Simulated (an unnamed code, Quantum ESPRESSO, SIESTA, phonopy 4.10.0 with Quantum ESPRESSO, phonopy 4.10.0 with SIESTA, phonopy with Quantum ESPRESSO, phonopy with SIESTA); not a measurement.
## SrBe (Pm-3m): what a setting does to phonons from forces

Wanted: convergence of finite-displacement phonons of SrBe (Pm-3m).

Main program and level: Quantum ESPRESSO 7.5; DFT LDA, plane waves, GBRV ultrasoft pseudopotentials (first level).

The structure was built from a prototype and need not be the compound's stable phase.

### Step 1. The starting structure

It takes space group Pm-3m (No. 221, cubic). The conventional cell has a = 3.690 Å, b = 3.690 Å, c = 3.690 Å, α = 90.00°, β = 90.00°, γ = 90.00°. Sr has 8 Be at 3.20 Å nearest. Nearest to Be lie 8 Sr at 3.20 Å. Farther neighbours are not listed.

### Step 2. A first look

A cheap run with smearing and empty bands tells whether the crystal has a gap, which sets the smearing width and the k meshes later on.

This step: DFT LDA, scalar-relativistic, plane waves, PAW; PAW set soft_1 (unnamed code).

Input file input.yaml:

```yaml
crystal:
  lattice:
    - [3.68962, 0.0, 0.0]
    - [0.0, 3.68962, 0.0]
    - [0.0, 0.0, 3.68962]
  atoms:
    - { symbol: Sr, position: [0.5, 0.5, 0.5] }
    - { symbol: Be, position: [0.0, 0.0, 0.0] }
kpoints:
  mp_grid: { grid: [6, 6, 6] }
hamiltonian:
  xc: lda
  pseudopotentials: { kind: paw, paw: { folder: soft_1 }, xc_functional: pbe }
scf:
  occupations: { method: gaussian, width: 0.1 }
output:
  forces: true
  stress: true
  eigenvalues: true
```

Started as:

```console
dft run input.yaml --threads 2 --pin off --max-ram 5120MiB --backend cpu --events-out ev --progress --plain --runs-dir out
```

Numbers of over 12 decimals in the logs are rounded to 6 here.

What it wrote:

```text
Engine: dft, aarch64-unknown-linux-gnu
Pseudopotentials: kind: paw
Pseudopotential: Sr, paw, valence charge 10, recommended cutoff 420 eV (normal), soft_1/Sr.paw
Pseudopotential: Be, paw, valence charge 2, recommended cutoff 420 eV (normal), soft_1/Be.paw
Functional definition: SPW92
  exchange = slater_x
  correlation = pw_c
Crystal: 2 atoms, lattice volume = 50.228 Å³
Basis set: ecut = 420 eV, 1021 PW (Γ)
Bands: 10, of which v1, the nominal top of the filled ones, is band 6 counted from 1 (5 counted from 0)
Symmetry: 48 space group operations
Space group: Pm-3m (ITA 221), of the structure as read, at distance tolerance 3.7e-5 Å
k-points: 20 of 216
Non-local potential: Sr, projectors of the file, l = 0: 3, l = 1: 2, l = 2: 2
Non-local potential: Be, projectors of the file, l = 0: 2, l = 1: 2, l = 2: 1
PAW form: soft (Blöchl's): semilocal exchange-correlation on the pseudo side does not see the compensation charge
[...]
E_smearing   = -0.003095  (= −TS)
  E_closure    = -0.000000  (closes the sum)
  Σ components = -3531.485358   (vs F -3531.485358, Δ=0.00e0)
--- Forces (eV/Å), atoms counted from 1 ---
  atom   1  Sr    -0.00000000     0.00000000    -0.00000000
  atom   2  Be     0.00000000     0.00000000     0.00000000
  max |Σ_I F_I| component: 1.05e-30 eV/Å
--- Stress (GPa, compression-positive) ---
       -1.147797      -0.000000       0.000000
       -0.000000      -1.147797       0.000000
        0.000000       0.000000      -1.147797
  P = ⅓ Tr σ = -1.1478 GPa (-11.478 kbar)
--- Band table (eV; the first three rows and the last of 20) ---
  k-point 0: bands = ["-28.6640", "-10.5487", "-10.5487", "-10.5487", "1.1539", "7.6267", "7.6267", "9.8632", "9.8632", "9.8632"]
  k-point 1: bands = ["-28.6555", "-10.6765", "-10.5368", "-10.5368", "1.5232", "7.0720", "7.8150", "9.4358", "9.4358", "10.2044"]
  k-point 2: bands = ["-28.6385", "-10.9200", "-10.5127", "-10.5127", "2.5105", "5.5653", "8.2711", "8.7781", "8.7781", "11.8523"]
  k-point 19: bands = ["-28.5651", "-10.8809", "-10.8809", "-10.8809", "5.2658", "5.2658", "5.2658", "6.7286", "12.2742", "12.2742"]
[key lines of the parts left out:]
SCF converged after 6 iterations
Free energy (F): -3531.485358 eV
Fermi energy:    6.235547 eV
```

Elapsed: 0.74 s, on 2 threads of Arm Neoverse V1, shared host; peak memory 0.25 GiB; 1.3 s of CPU time.

Worked out from the results:

```yaml
pressure: -1.148 GPa
volume_per_atom: 25.11 Å³
gap_on_the_k_mesh: 0 eV
```

No gap opens on this mesh, so smearing is kept; the start stands at -1.1 GPa.

### Step 3. Relaxing the cell, Quantum ESPRESSO LDA

A level has its own equilibrium cell, which is sought here; levels that aren't relaxed below take the first one's cell. Plane waves with GBRV ultrasoft potentials: the basis doesn't move with the atoms and converges with the cutoff.

This step: DFT LDA, plane waves, GBRV ultrasoft pseudopotentials (Quantum ESPRESSO 7.5).

Input file relax.py:

```python
import os
import numpy as np
from ase.io import read, write
from ase.calculators.espresso import Espresso, EspressoProfile
from ase.constraints import FixSymmetry
from ase.optimize import BFGS
from ase.filters import FrechetCellFilter

def calculator(label):
    return Espresso(profile=EspressoProfile(command='mpirun -n 2 pw.x -nk 2', pseudo_dir=os.path.abspath('pseudo')), directory=label,
                    pseudopotentials={'Sr': 'Sr.upf', 'Be': 'Be.upf'}, kpts=(12, 12, 12),
                    input_data=dict(ecutwfc=61.0, ecutrho=366.0, occupations='smearing', smearing='fd', degauss=0.00735, conv_thr=1e-10,
                                    mixing_beta=0.7, electron_maxstep=200, tprnfor=True, tstress=True))

atoms = read('POSCAR')
atoms.set_constraint(FixSymmetry(atoms, symprec=1e-3))
atoms.calc = calculator('relax')
opt = BFGS(FrechetCellFilter(atoms), trajectory='relax.traj')
if not opt.run(fmax=0.002, steps=80):
    raise RuntimeError('relaxation not converged')
print('cell', atoms.cell.cellpar().round(4), 'volume per atom', round(atoms.get_volume() / len(atoms), 4))
```

Input file POSCAR:

```
Sr Be
 1.0000000000000000
     3.6896200000000001    0.0000000000000000    0.0000000000000000
     0.0000000000000000    3.6896200000000001    0.0000000000000000
     0.0000000000000000    0.0000000000000000    3.6896200000000001
 Sr  Be 
   1   1
Direct
  0.5000000000000000  0.5000000000000000  0.5000000000000000
  0.0000000000000000  0.0000000000000000  0.0000000000000000
```

Started as:

```console
python relax.py
```

What it wrote:

```text
[clock times left out]
Step          Energy          fmax
BFGS:    0    -1335.047349        0.172478
BFGS:    1    -1335.048556        0.154635
BFGS:    2    -1335.053303        0.004561
BFGS:    3    -1335.053308        0.000089
cell [ 3.6471  3.6471  3.6471 90.     90.     90.    ] volume per atom 24.2548
```

The steps of the relaxation:

```
step  energy less that of the first step (eV)  volume (Å³)
   1                                   0.0000        50.23
   2                                  -0.0012        50.04
   3                                  -0.0060        48.47
   4                                  -0.0060        48.51
```

```
conventional cell, symmetrised  before  after  change
                         a (Å)   3.690  3.647  -1.2 %
                         b (Å)   3.690  3.647  -1.2 %
                         c (Å)   3.690  3.647  -1.2 %
              volume (Å³/atom)   25.11  24.25  -3.4 %
```

The relaxed structure:

```xyz
2
Lattice="3.6471 0.0000 0.0000 0.0000 3.6471 0.0000 0.0000 0.0000 3.6471" Properties=species:S:1:pos:R:3 pbc="T T T"
Sr    1.8235    1.8235    1.8235
Be    0.0000    0.0000    0.0000
```

Worked out from the results:

```
volume per atom : 24.25 Å³
```

The cutoff is raised for this step, since the stress converges more slowly than the forces and a low one would shrink the cell.

### Step 4. Forces on displaced atoms, Quantum ESPRESSO LDA (own cell)

At the zone centre all cells move alike, so single atoms of the unit cell are moved, by 0.02 Å along the few directions that symmetry leaves unlike. A plane-wave run of another program serves as the yardstick of the series.

Input file forces.py:

```python
import os
import numpy as np
from ase.io import read, write
from ase.calculators.espresso import Espresso, EspressoProfile
from glob import glob

def calculator(label):
    return Espresso(profile=EspressoProfile(command='mpirun -n 2 pw.x -nk 2', pseudo_dir=os.path.abspath('pseudo')), directory=label,
                    pseudopotentials={'Sr': 'Sr.upf', 'Be': 'Be.upf'}, kpts=(12, 12, 12),
                    input_data=dict(ecutwfc=45.0, ecutrho=270.0, occupations='smearing', smearing='fd', degauss=0.00735, conv_thr=1e-10,
                                    mixing_beta=0.7, electron_maxstep=200, tprnfor=True, tstress=False))

forces = []
for name in sorted(glob('POSCAR-*')):
    atoms = read(name, format='vasp')
    atoms.calc = calculator(name.replace('POSCAR', 'disp'))
    forces.append(atoms.get_forces())
    print(name, 'energy', round(atoms.get_potential_energy(), 6), 'eV  largest force', round(float(abs(forces[-1]).max()), 5), 'eV/A', flush=True)
np.save('forces.npy', np.array(forces))
```

Input file POSCAR:

```
Sr Be
 1.0000000000000000
     3.6470577999999998    0.0000000000000000    0.0000000000000000
     0.0000000000000000    3.6470577999999998    0.0000000000000000
     0.0000000000000000    0.0000000000000000    3.6470577999999998
 Sr  Be 
   1   1
Direct
  0.5000000000000000  0.5000000000000000  0.5000000000000000
  0.0000000000000000  0.0000000000000000  0.0000000000000000
```

Input file displace.py:

```python
import phonopy
from phonopy.interface.calculator import read_crystal_structure, write_supercells_with_displacements

cell, info = read_crystal_structure('POSCAR', interface_mode='vasp')
ph = phonopy.Phonopy(cell, supercell_matrix=[1, 1, 1], primitive_matrix='P')
ph.generate_displacements(distance=0.02)
write_supercells_with_displacements('vasp', ph.supercell, ph.supercells_with_displacements)
ph.save('phonopy_disp.yaml')
print(len(ph.supercells_with_displacements), 'displaced supercells of', len(ph.supercell), 'atoms')
```

Started as:

```console
python displace.py
python forces.py
```

What it wrote:

```text
POSCAR-001 energy -1335.052258 eV  largest force 0.05573 eV/A
POSCAR-002 energy -1335.052292 eV  largest force 0.05591 eV/A
```

The largest force component is 0.056 eV/Å. The forces are taken at 45 Ry, well under the cutoff of the relaxation, so they carry a larger basis error.

### Step 5. Force constants by phonopy, Quantum ESPRESSO LDA (own cell)

Forces over shifts give the constants, symmetry fills in the rest, and the drift of the forces is removed so that the acoustic modes vanish at Γ.

Input file phonons.py:

```python
import numpy as np
import phonopy

ph = phonopy.load('phonopy_disp.yaml', produce_fc=False, is_nac=False)
f = np.load('forces.npy')
ph.forces = f - f.mean(axis=1, keepdims=True)
ph.produce_force_constants()
ph.symmetrize_force_constants()
ph.run_qpoints([[0, 0, 0]])
print('THz', np.round(ph.qpoints.frequencies[0], 3))
ph.set_irreps([0, 0, 0], degeneracy_tolerance=0.05)
ph.show_irreps()
```

Started as:

```console
python phonons.py
```

What it wrote:

```text
THz [-0.    -0.    -0.     9.136  9.136  9.136]

-------------------------------
  Irreducible representations
-------------------------------
q-point: [0. 0. 0.]
Point group: m-3m
Point group at q-point: m-3m

Original rotation matrices:

     1         2         3         4         5         6
 --------  --------  --------  --------  --------  --------
  1  0  0  -1  0  0   0 -1  0   0  1  0  -1  0  0   1  0  0
  0  1  0   0 -1  0   1  0  0  -1  0  0   0 -1  0   0  1  0
  0  0  1   0  0 -1   0  0  1   0  0 -1   0  0  1   0  0 -1

     7         8         9        10        11        12
 --------  --------  --------  --------  --------  --------
  0  1  0   0 -1  0   1  0  0  -1  0  0   0 -1  0   0  1  0
 -1  0  0   1  0  0   0 -1  0   0  1  0  -1  0  0   1  0  0
  0  0  1   0  0 -1   0  0 -1   0  0  1   0  0 -1   0  0  1

    13        14        15        16        17        18
 --------  --------  --------  --------  --------  --------
 -1  0  0   1  0  0   0  1  0   0 -1  0   0  0  1   0  0 -1
  0  1  0   0 -1  0   1  0  0  -1  0  0   1  0  0  -1  0  0
  0  0 -1   0  0  1   0  0 -1   0  0  1   0  1  0   0 -1  0

    19        20        21        22        23        24
 --------  --------  --------  --------  --------  --------
  0  0  1   0  0 -1   0  0  1   0  0 -1   0  0  1   0  0 -1
  0 -1  0   0  1  0  -1  0  0   1  0  0   0  1  0   0 -1  0
  1  0  0  -1  0  0   0 -1  0   0  1  0  -1  0  0   1  0  0

    25        26        27        28        29        30
 --------  --------  --------  --------  --------  --------
  0  0 -1   0  0  1   0  0 -1   0  0  1   0  0 -1   0  0  1
  1  0  0  -1  0  0   0 -1  0   0  1  0  -1  0  0   1  0  0
  0 -1  0   0  1  0  -1  0  0   1  0  0   0  1  0   0 -1  0

    31        32        33        34        35        36
 --------  --------  --------  --------  --------  --------
  0  0 -1   0  0  1   0  1  0   0 -1  0   1  0  0  -1  0  0
[...]
37        38        39        40        41        42
 --------  --------  --------  --------  --------  --------
[...]
43        44        45        46        47        48
 --------  --------  --------  --------  --------  --------
[...]
Transformation matrix:

 1.000  0.000  0.000
 0.000  1.000  0.000
 0.000  0.000  1.000

Rotation matrices after transformation matrix:

     E         i        C4        S4       C4^2       sgh
 --------  --------  --------  --------  --------  --------
[...]
C4        S4       C4^2       sgh       C2        sgd
 --------  --------  --------  --------  --------  --------
[...]
C4^2       sgh       C2        sgd       C3        S6
 --------  --------  --------  --------  --------  --------
[...]
C2        sgd       C3        S6        C4        S4
 --------  --------  --------  --------  --------  --------
[...]
C3        S6        C2        sgd       C3        S6
 --------  --------  --------  --------  --------  --------
[...]
C4        S4        C3        S6        C4        S4
 --------  --------  --------  --------  --------  --------
[...]
0  1  0   0 -1  0   0  0  1   0  0 -1   0  0  1   0  0 -1
  1  0  0  -1  0  0   1  0  0  -1  0  0   0 -1  0   0  1  0

    C3        S6        C2        sgd       C3        S6
 --------  --------  --------  --------  --------  --------
  0 -1  0   0  1  0  -1  0  0   1  0  0   0 -1  0   0  1  0
  0  0  1   0  0 -1   0  0  1   0  0 -1   0  0 -1   0  0  1
 -1  0  0   1  0  0   0  1  0   0 -1  0   1  0  0  -1  0  0

    C2        sgd       C3        S6        C4        S4
 --------  --------  --------  --------  --------  --------
 -1  0  0   1  0  0   0  1  0   0 -1  0   1  0  0  -1  0  0
  0  0 -1   0  0  1   0  0 -1   0  0  1   0  0 -1   0  0  1
  0 -1  0   0  1  0  -1  0  0   1  0  0   0  1  0   0 -1  0

Character table:

  1 (  -0.000): T1u
    ( 3,   0.0) ( 3, 180.0) ( 1,   0.0) ( 1, 180.0) ( 1, 180.0) ( 1,   0.0)
    ( 1,   0.0) ( 1, 180.0) ( 1, 180.0) ( 1,   0.0) ( 1, 180.0) ( 1,   0.0)
    ( 1, 180.0) ( 1,   0.0) ( 1, 180.0) ( 1,   0.0) ( 0,   0.0) ( 0,   0.0)
    ( 1, 180.0) ( 1,   0.0) ( 0,   0.0) ( 0,   0.0) ( 1,   0.0) ( 1, 180.0)
    ( 0,   0.0) ( 0,   0.0) ( 1, 180.0) ( 1,   0.0) ( 0,   0.0) ( 0,   0.0)
    ( 1,   0.0) ( 1, 180.0) ( 0,   0.0) ( 0,   0.0) ( 1,   0.0) ( 1, 180.0)
    ( 0,   0.0) ( 0,   0.0) ( 1, 180.0) ( 1,   0.0) ( 0,   0.0) ( 0,   0.0)
    ( 1, 180.0) ( 1,   0.0) ( 0,   0.0) ( 0,   0.0) ( 1,   0.0) ( 1, 180.0)

  4 (   9.136): T1u
    ( 3,   0.0) ( 3, 180.0) ( 1,   0.0) ( 1, 180.0) ( 1, 180.0) ( 1,   0.0)
    ( 1,   0.0) ( 1, 180.0) ( 1, 180.0) ( 1,   0.0) ( 1, 180.0) ( 1,   0.0)
    ( 1, 180.0) ( 1,   0.0) ( 1, 180.0) ( 1,   0.0) ( 0,   0.0) ( 0,   0.0)
    ( 1, 180.0) ( 1,   0.0) ( 0,   0.0) ( 0,   0.0) ( 1,   0.0) ( 1, 180.0)
    ( 0,   0.0) ( 0,   0.0) ( 1, 180.0) ( 1,   0.0) ( 0,   0.0) ( 0,   0.0)
    ( 1,   0.0) ( 1, 180.0) ( 0,   0.0) ( 0,   0.0) ( 1,   0.0) ( 1, 180.0)
    ( 0,   0.0) ( 0,   0.0) ( 1, 180.0) ( 1,   0.0) ( 0,   0.0) ( 0,   0.0)
    ( 1, 180.0) ( 1,   0.0) ( 0,   0.0) ( 0,   0.0) ( 1,   0.0) ( 1, 180.0)
```

Worked out from the results:

- highest optical zone-centre mode (no LO-TO term): 304.8 cm⁻¹
- lowest optical zone-centre mode: 304.8 cm⁻¹

No LO-TO term; unit eigenvectors of the mass-weighted matrix. The modes at Γ (shares of kinetic energy by element, %):

```
mode  frequency (cm⁻¹)  symmetry  Sr %  Be %
   1               0.0       T1u    91     9
   2               0.0       T1u    91     9
   3               0.0       T1u    91     9
   4             304.8       T1u     9    91
   5             304.8       T1u     9    91
   6             304.8       T1u     9    91
```

Displacements in mode 6 (304.8 cm⁻¹), the largest set to 1:
```
Sr1  0.00  0.00 -0.10
Be2  0.00  0.00  1.00
```

The lowest optical mode at Γ lies at 305 cm⁻¹.

### Step 6. Forces on displaced atoms, smearing 0.1 eV

Smearing blurs the Fermi surface: a wide one hides anomalies, a narrow one needs more k-points. Strictly confined atomic orbitals (DZ) keep the basis small; forces then carry an error of the basis and a ripple from the real-space grid.

This step: DFT LDA, numerical atomic orbitals (DZ), PseudoDojo norm-conserving pseudopotentials converted to PSML (SIESTA 5.4.2).

Input file forces.py:

```python
import os
import numpy as np
from ase.io import read, write
from ase.units import Rydberg
from ase.calculators.siesta import Siesta
from ase.calculators.siesta.parameters import Species
from glob import glob

def calculator(label):
    return Siesta(label='siesta', directory=label, command='mpirun -n 2 siesta < PREFIX.fdf > PREFIX.out', xc='PW92', basis_set='DZ',
                  energy_shift=0.02 * Rydberg, mesh_cutoff=800 * Rydberg, spin='non-polarized', pseudo_path=os.path.abspath('pseudo'), symlink_pseudos=True,
                  species=[Species(symbol=e, basis_set='DZ', pseudopotential=e + '.psml') for e in ['Sr', 'Be']],
                  fdf_arguments={'kgrid.MonkhorstPack': ['12 0 0 0.0', '0 12 0 0.0', '0 0 12 0.0'], 'SCF.DM.Tolerance': 1e-6, 'MaxSCFIterations': 200, 'SCF.MustConverge': True,
                                 'ElectronicTemperature': '0.1 eV', 'SCF.Mixer.Weight': 0.2, 'SCF.Mixer.History': 8, 'Diag.ParallelOverK': True, 'PAO.Polarization.NonPerturbative': True,
                                 'Grid.CellSampling': ['0.5 0.5 0.0', '0.5 0.0 0.5', '0.0 0.5 0.5']})

forces = []
for name in sorted(glob('POSCAR-*')):
    atoms = read(name, format='vasp')
    atoms.calc = calculator(name.replace('POSCAR', 'disp'))
    forces.append(atoms.get_forces())
    print(name, 'energy', round(atoms.get_potential_energy(), 6), 'eV  largest force', round(float(abs(forces[-1]).max()), 5), 'eV/A', flush=True)
np.save('forces.npy', np.array(forces))
```

POSCAR is that of step 4.

displace.py is that of step 4.

Started as:

```console
python displace.py
python forces.py
```

What it wrote:

```text
POSCAR-001 energy -1297.114475 eV  largest force 0.16107 eV/A
POSCAR-002 energy -1297.114471 eV  largest force 0.16052 eV/A
```

The largest force component is 0.16 eV/Å.

### Step 7. From forces to phonons, smearing 0.1 eV

phonons.py is that of step 5.

Started as:

```console
python phonons.py
```

What it wrote:

```text
THz [-0.    -0.     0.    15.496 15.496 15.496]

-------------------------------
  Irreducible representations
-------------------------------
q-point: [0. 0. 0.]
Point group: m-3m
Point group at q-point: m-3m

Original rotation matrices:

     1         2         3         4         5         6
 --------  --------  --------  --------  --------  --------
  1  0  0  -1  0  0   0 -1  0   0  1  0  -1  0  0   1  0  0
  0  1  0   0 -1  0   1  0  0  -1  0  0   0 -1  0   0  1  0
  0  0  1   0  0 -1   0  0  1   0  0 -1   0  0  1   0  0 -1

     7         8         9        10        11        12
 --------  --------  --------  --------  --------  --------
[...]
13        14        15        16        17        18
 --------  --------  --------  --------  --------  --------
[...]
37        38        39        40        41        42
[...]
43        44        45        46        47        48
[...]
Transformation matrix:

 1.000  0.000  0.000
 0.000  1.000  0.000
 0.000  0.000  1.000

[...]
C4        S4       C4^2       sgh       C2        sgd
[...]
C4^2       sgh       C2        sgd       C3        S6
[...]
C2        sgd       C3        S6        C4        S4
[...]
C3        S6        C2        sgd       C3        S6
[...]
C4        S4        C3        S6        C4        S4
[...]
C3        S6        C2        sgd       C3        S6
 --------  --------  --------  --------  --------  --------
[...]
C2        sgd       C3        S6        C4        S4
 --------  --------  --------  --------  --------  --------
[...]
0  0 -1   0  0  1   0  0 -1   0  0  1   0  0 -1   0  0  1
  0 -1  0   0  1  0  -1  0  0   1  0  0   0  1  0   0 -1  0

Character table:

  1 (  -0.000): T1u
    ( 3,   0.0) ( 3, 180.0) ( 1,   0.0) ( 1, 180.0) ( 1, 180.0) ( 1,   0.0)
    ( 1,   0.0) ( 1, 180.0) ( 1, 180.0) ( 1,   0.0) ( 1, 180.0) ( 1,   0.0)
    ( 1, 180.0) ( 1,   0.0) ( 1, 180.0) ( 1,   0.0) ( 0,   0.0) ( 0,   0.0)
[...]
4 (  15.496): T1u
[...]
( 0,   0.0) ( 0,   0.0) ( 1, 180.0) ( 1,   0.0) ( 0,   0.0) ( 0,   0.0)
    ( 1, 180.0) ( 1,   0.0) ( 0,   0.0) ( 0,   0.0) ( 1,   0.0) ( 1, 180.0)
```

The highest optical mode goes from 305 cm⁻¹ in the first run to 517 cm⁻¹ in the same cell.

### Step 8. Side by side: Quantum ESPRESSO LDA GBRV ultrasoft 45 (own cell) and SIESTA LDA DZ, width 0.1 eV

Both runs label their modes, so like is set beside like.

Numbers from this step:

```
root-mean-square difference : 212.2 cm⁻¹
largest difference          : 212.2 cm⁻¹
```

Optical modes, paired by symmetry label. Frequencies side by side, by row:

```
q (reciprocal lattice)  mode  Quantum ESPRESSO LDA GBRV ultrasoft 45 (own cell) (cm⁻¹)  SIESTA LDA DZ, width 0.1 eV (cm⁻¹)
                 0 0 0     4                                                     304.8                               516.9
                 0 0 0     5                                                     304.8                               516.9
                 0 0 0     6                                                     304.8                               516.9
```

The largest difference on the solved modes is 212.2 cm⁻¹, 70 % of the first level's highest frequency, on a mode that goes from 305 to 517 cm⁻¹.

(Continued in part 2 of 3.)

[Host names and launcher messages were left out of these logs when they were recorded.]

[Logs are printed without paths, hosts, clocks, repeated set-up lines and the standing remarks that a program may print on its own settings, such as how far it seeks lower states.]

[Hosts, paths, dates, database ids (printed as entryN), source tags and the programs' standing remarks are cut or masked in the printed files.]
